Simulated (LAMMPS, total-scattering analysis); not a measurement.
# Bridging oxygens and Qⁿ classes in the glass 86 SiO₂ – 14 ZnO, counted from the composition

Zinc oxide added to silica breaks up a network in which every oxygen joins two SiO₄ tetrahedra. How far the break-up goes matters to anyone who melts or uses the glass, because viscosity, thermal expansion and resistance to water all depend on how well the tetrahedra are connected. The composition alone should fix the number of bridges, and a simple statistical assumption should then spread them over the tetrahedra. The first attempt below contains an error in counting, which a check exposes and which is then corrected.

## The cell and a first count

The counts refer to a simulated cell of the glass, made by melting and quenching with a fitted classical potential. Only the numbers of atoms enter the main estimate. The two defect shares come from the simulation and serve a later correction.

| quantity | symbol | value | unit | origin |
| --- | --- | --- | --- | --- |
| atoms of Si in the cell | N_Si | 240 | – | from the composition of the simulated cell |
| atoms of O in the cell | N_O | 520 | – | from the composition of the simulated cell |
| share of free oxygens | f_0 | 0.20 | % | computed [1] |
| share of oxygens with three formers | f_3 | 0.20 | % | computed [1] |

[1] Computed: LAMMPS, classical molecular dynamics, Morse and Coulomb pair potential with partial charges (Pedone and co-workers, 2006).

Silicon is taken as the only network former, bound to four oxygens, and zinc as a modifier that stands outside the network. The number of tetrahedra is then

T = N_Si = 240

In pure silica there are two oxygens to each silicon, and all of them bridge. The oxygens beyond that ratio came in with the zinc, and it seems natural to count each as one non-bridging oxygen:

N_NBO = N_O − 2T = 520 − 2 × 240 = 40

NBO/T = 40/240 = 0.167

## A check on chains

The rule can be tried on a metasilicate, with three oxygens to each silicon. Its tetrahedra can form endless chains, each sharing two corners and keeping two unshared. The rule gives 3 − 2 = 1 non-bridging oxygen a tetrahedron, where the chain needs two.

The fault lies in treating the added oxygen as a bystander. It attaches itself to a silicon by opening an existing bridge:

Si–O–Si + O²⁻ → 2 Si–O⁻

The old bridging oxygen stays on one silicon and the new oxygen sits on the other. One added oxygen therefore makes two non-bridging ones.

## The count by bonds

Counting bonds avoids the trap. If every oxygen binds either one or two silicons,

N_BO + N_NBO = N_O

2N_BO + N_NBO = 4T

and eliminating N_BO gives

N_NBO = 2N_O − 4T = 2 × 520 − 4 × 240 = 80

For the metasilicate the same formula gives 2 × 3 − 4 = 2 a tetrahedron, as it should. The corrected values are

N_BO = 520 − 80 = 440

f_NBO = 100 × 80/520 = 15.4 %

NBO/T = 80/240 = 0.333

n̄ = 4 − 0.333 = 3.67 bridges a tetrahedron

## Spreading the bridges over the tetrahedra

A Qⁿ tetrahedron has n bridging corners. If each corner bridges independently of the others, its probability of doing so is

p = n̄/4 = 3.67/4 ≈ 0.917

with the next digit dropped. The classes follow the binomial law, whose term for n = 4 is

Q⁴(random) = 100 × p⁴ = 100 × 0.917⁴ = 70.7 %

If the non-bridging oxygens instead avoid sharing a tetrahedron, only Q³ and Q⁴ occur. Their mean must equal n̄, so

Q⁴(two-class) = 100 × (n̄ − 3) = 100 × (3.67 − 3) = 67.0 %

## Constraints on the network

An atom with r bonds carries r/2 stretching and 2r − 3 bending constraints, which makes 7 for silicon and 2 for a bridging oxygen. A non-bridging oxygen has no angle to fix and keeps only ½. Averaged over silicon and oxygen,

n_c = (7 × 240 + 2 × 440 + 80/2)/(240 + 520) = 3.42

This lies above the rigidity threshold of three, but the verdict depends on the Si–O–Si angle, which is soft in silica. Releasing that one constraint at each bridging oxygen takes off roughly 0.6 and puts the network below the threshold. Constraints from zinc, left out here, would raise the count again. The composition therefore does not settle whether the network is rigid.

## Allowing for free oxygens and triclusters

Let N₀, N₁ and N₃ be the numbers of oxygens bound to no, one and three silicons. The same bond count then gives

N₁ + 2N₀ − N₃ = 2N_O − 4T

or, in shares of all oxygens,

f₁′ = f_NBO − 2f₀ + f₃ = 15.4 − 2 × 0.20 + 0.20 = 15.2 %

| step | symbol | value | unit |
| --- | --- | --- | --- |
| network formers | T | 240.0 | – |
| non-bridging oxygens | N_NBO | 80.00 | – |
| share of the oxygens that are non-bridging | f_NBO | 15.4 | % |
| non-bridging oxygens a tetrahedron | NBO/T | 0.333 | – |
| mean number of bridges a tetrahedron | n̄ | 3.67 | – |
| probability that a corner bridges | p | 0.917 | – |
| share of Q4, random model | Q^4_rand | 70.7 | % |
| share of Q4, two-class model | Q^4_bin | 67.0 | % |
| constraints an atom of the network (formers and oxygens): 7 a tetrahedral atom, 2 a bridging, ½ a non-bridging oxygen | n_c | 3.42 | – |
| non-bridging share allowed for free oxygens and triclusters | f_1' | 15.2 | % |

## What the simulation shows

The reference is the classical molecular dynamics run, with bonds counted inside distance cutoffs. It is not a measurement.

Oxygens by number of formers bound, simulated glass (computed: LAMMPS, classical molecular dynamics, Morse and Coulomb pair potential with partial charges (Pedone and co-workers, 2006)):

| formers bound | share (%) |
| --- | --- |
| 0 | 0.200 |
| 1 | 15.4 |
| 2 | 84.2 |
| 3 or more | 0.200 |

Qⁿ classes over all tetrahedra, simulated glass (computed: LAMMPS, classical molecular dynamics, Morse and Coulomb pair potential with partial charges (Pedone and co-workers, 2006)):

| n | share (%) |
| --- | --- |
| 0 | 0 |
| 1 | 0.400 |
| 2 | 3.80 |
| 3 | 25.0 |
| 4 | 70.8 |

| quantity | model | reference value | unit | model less reference |
| --- | --- | --- | --- | --- |
| share of non-bridging oxygens | 15.4 | 15.4 (a) | % | 0 |
| the same with free oxygens and triclusters counted | 15.2 | 15.4 (a) | % | −0.20 |
| mean number of bridges | 3.67 | 3.66 (a) | – | +0.010 |
| share of Q4, random model | 70.7 | 70.8 (a) | % | −0.10 |
| share of Q4, two-class model | 67.0 | 70.8 (a) | % | −3.8 |

(a) Full calculation, as in [1].

The simple count reproduces the non-bridging share, while the count that allows for defects falls 0.20 points short. Read as whole atoms in one configuration, 0.2 % of the oxygens is a single atom, so the cell holds one free oxygen and one tricluster. The free oxygen lowers the number of non-bridging oxygens by two and the tricluster raises it by one. The remaining difference of one means that the silicons have, on balance, one bond fewer than four each would give. The full calculation shows just this: one silicon has only three oxygen neighbours, and none has five. The exact agreement of the simple count thus rests on a cancellation, though among only a few atoms.

Much of this agreement is bookkeeping: it confirms that silicon stays fourfold and that odd oxygens are rare. The Qⁿ classes test more, because the composition does not fix them. The random value of Q⁴ agrees with the simulation; a change of 0.001 in p alone would move it by about 0.3 points.

The two-class value is 3.8 points too low, and the table shows why. At a fixed number of missing bridges, each Q² tetrahedron leaves one more tetrahedron fully connected than the two-class model allows, and each Q¹ leaves two more. The simulated shares of 3.8 % and 0.4 % therefore add between four and five points to Q⁴, which accounts for the miss once the slightly lower n̄ of the simulation is allowed for. Strict avoidance is ruled out for this simulated glass. A weak tendency to avoid is not, since the two models differ by only about nine tetrahedra in this cell.

## Where the count can fail

The weakest assumption concerns zinc, which binds oxygen strongly. In the full calculation about two thirds of the zincs have four oxygen neighbours, and most of the others have three. An oxygen linking zinc to a tetrahedron is called non-bridging here, in the estimate and the simulation alike, so their agreement cannot test that choice. Each zinc counted as a fourfold former would take four from 2N_O − 4T. The 80 would be used up once half of the 40 zincs were counted, and beyond that some oxygens would have to bind three formers.

Silica-rich zinc silicate melts also tend to separate into two liquids. A small, rapidly quenched cell cannot show this, so its nearly random classes need not describe a glass made in a furnace.

So, with zinc as a modifier, 440 of the 520 oxygens can bridge, a tetrahedron has 3.67 bridges on average, and about seven in ten tetrahedra are fully connected. The simulation bears this out.

## The next calculation

The next step is a much larger cell, cooled more slowly, with the classes counted a second time with fourfold zinc as a former. Slower cooling should lower the shares of free oxygens and triclusters and leave the non-bridging share almost unchanged. If zinc-rich regions begin to form, Q² and Q¹ should rise, and Q⁴ with them; that this will happen is a conjecture. Counting fourfold zinc as a former would lower the non-bridging share and raise the mean number of bridges.

Measured cost of a run of the study that this comes from (LAMMPS, dynamics of 43103 steps in all, ZnSi6O13, 800 atoms): 2.9 min on 1 thread of Arm Neoverse V2, shared host.
